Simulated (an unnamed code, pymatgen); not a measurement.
# Powder pattern of MnAg₂Br₂Cl₂

```
sample
1.0
    5.3323269800     0.0000000000     0.0000000000
    0.0000000000     5.3323269800     0.0000000000
    0.0000000000     0.0000000000    12.2160243200
Ag Br Mn Cl
4 4 2 4
Direct
0.50000000 0.50000000 0.11026000
0.00000000 0.00000000 0.38974000
0.00000000 0.00000000 0.61026000
0.50000000 0.50000000 0.88974000
0.50000000 0.00000000 0.00000000
0.00000000 0.50000000 0.00000000
0.00000000 0.50000000 0.50000000
0.50000000 0.00000000 0.50000000
0.00000000 0.00000000 0.00000000
0.50000000 0.50000000 0.50000000
0.50000000 0.50000000 0.30805000
0.00000000 0.00000000 0.19195000
0.00000000 0.00000000 0.80805000
0.50000000 0.50000000 0.69195000
```

The structure is made up (other elements in a known structure type) and was relaxed with DFT (PBEsol) in that symmetry; it need not be stable.

Give the powder pattern for Cu Kα (mean) X-rays, λ = 1.54184 Å, 2θ from 5° to 55° (lines of intensity 2 or more; no thermal factor).

```csv
2θ (°),d (Å),I,hkl
14.502,6.1080,62.0,002
18.152,4.8870,26.7,101
23.596,3.7705,34.7,110
27.562,3.2363,12.8,103
27.806,3.2084,18.2,112
33.614,2.6662,100.0,200
36.781,2.4435,25.4,202
37.912,2.3732,51.3,114
38.462,2.3405,8.8,211
40.618,2.2212,49.5,105
44.004,2.0578,7.5,213
48.274,1.8853,34.1,220
50.676,1.8014,10.0,222
50.976,1.7915,7.9,116
53.711,1.7065,41.2,215
54.411,1.6862,5.8,310
```

The strongest lines are 200 at 33.61°, 002 at 14.50° and 114 at 37.91°. These are simulated lines (pymatgen; kinematic powder X-ray diffraction, neutral independent atoms without anomalous dispersion, Lorentz-polarisation factor of an unpolarised beam without monochromator).

Intensity goes as |F|² × multiplicity × Lorentz-polarisation factor, with F = Σ f exp(−B s²) × Σ exp 2πi(hx + ky + lz) over the elements, s = sin θ/λ (f in electrons):

| hkl | s (Å⁻¹) | Ag: f·T × phase sum | Br: f·T × phase sum | Mn: f·T × phase sum | Cl: f·T × phase sum | abs F | m | LP | I |
| --- | --- | --- | --- | --- | --- | --- | --- | --- | --- |
| 200 | 0.188 | 38.93 × (4.00) | 28.32 × (4.00) | 19.46 × (2.00) | 12.37 × (4.00) | 357.4 | 4 | 21.2 | 100.0 |
| 211 | 0.214 | 37.35 × (-3.08) | 27.16 × (0.00) | 18.56 × (2.00) | 11.59 × (1.43) | 61.3 | 16 | 15.7 | 8.8 |
| 202 | 0.205 | 37.90 × (0.74) | 27.55 × (4.00) | 18.87 × (2.00) | 11.85 × (-2.98) | 140.5 | 8 | 17.4 | 25.4 |

For 200, |F| is 100 % of what all atoms in phase would give; for 211 it is 18 %.

Predict the lines for neutrons of λ = 2.52 Å, 10° to 105° (the 25 strongest lines), with no thermal factor.

```tsv
2θ (°)	d (Å)	I	hkl
23.810	6.1080	0.5	002
29.882	4.8870	9.2	101
39.044	3.7705	14.6	110
45.826	3.2363	26.4	103
46.247	3.2084	100.0	112
48.733	3.0540	0.0	004
56.405	2.6662	69.5	200
62.082	2.4435	0.4	202
64.137	2.3732	47.2	114
65.142	2.3405	4.8	211
69.121	2.2212	42.0	105
75.513	2.0578	24.9	213
76.466	2.0360	2.9	006
77.708	2.0085	0.0	204
83.878	1.8853	41.2	220
88.766	1.8014	0.2	222
89.388	1.7915	7.3	116
91.508	1.7589	1.7	301
95.180	1.7065	60.5	215
96.702	1.6862	8.3	310
98.873	1.6586	11.2	107
101.334	1.6290	9.7	303
101.643	1.6254	74.7	312
102.278	1.6181	9.3	206
103.521	1.6042	0.0	224
```

The strongest lines are 112 at 46.25°, 312 at 101.64° and 200 at 56.41°. These are simulated lines (pymatgen; kinematic powder neutron diffraction, constant wavelength, bound coherent scattering lengths of natural elements, Lorentz factor 1/(sin² θ cos θ), nuclear scattering alone).

Scattering powers: Ag Z = 47, b = 5.922 fm, Br Z = 35, b = 6.795 fm, Mn Z = 25, b = -3.73 fm and Cl Z = 17, b = 9.577 fm. Mn scatters neutrons with a negative length.

Run times and hardware (MnAg2Br2Cl2), all on 4 threads of Arm Neoverse V1, shared host:

| program | run | level | atoms | k-mesh | cutoff | wall time |
| --- | --- | --- | --- | --- | --- | --- |
| pymatgen | X-ray powder pattern | – | – | – | – | 1.8 s |
| pymatgen | neutron powder pattern | – | – | – | – | 1.5 s |
| unnamed code | cell relaxation | PBEsol, spin-polarised | 7 | 8×8×8 | 420 eV | 3.4 min |

[Logs are printed without paths, hosts, clocks, repeated set-up lines and the standing remarks that a program may print on its own settings, such as how far it seeks lower states.]

[A formula made up here can match a known compound.]
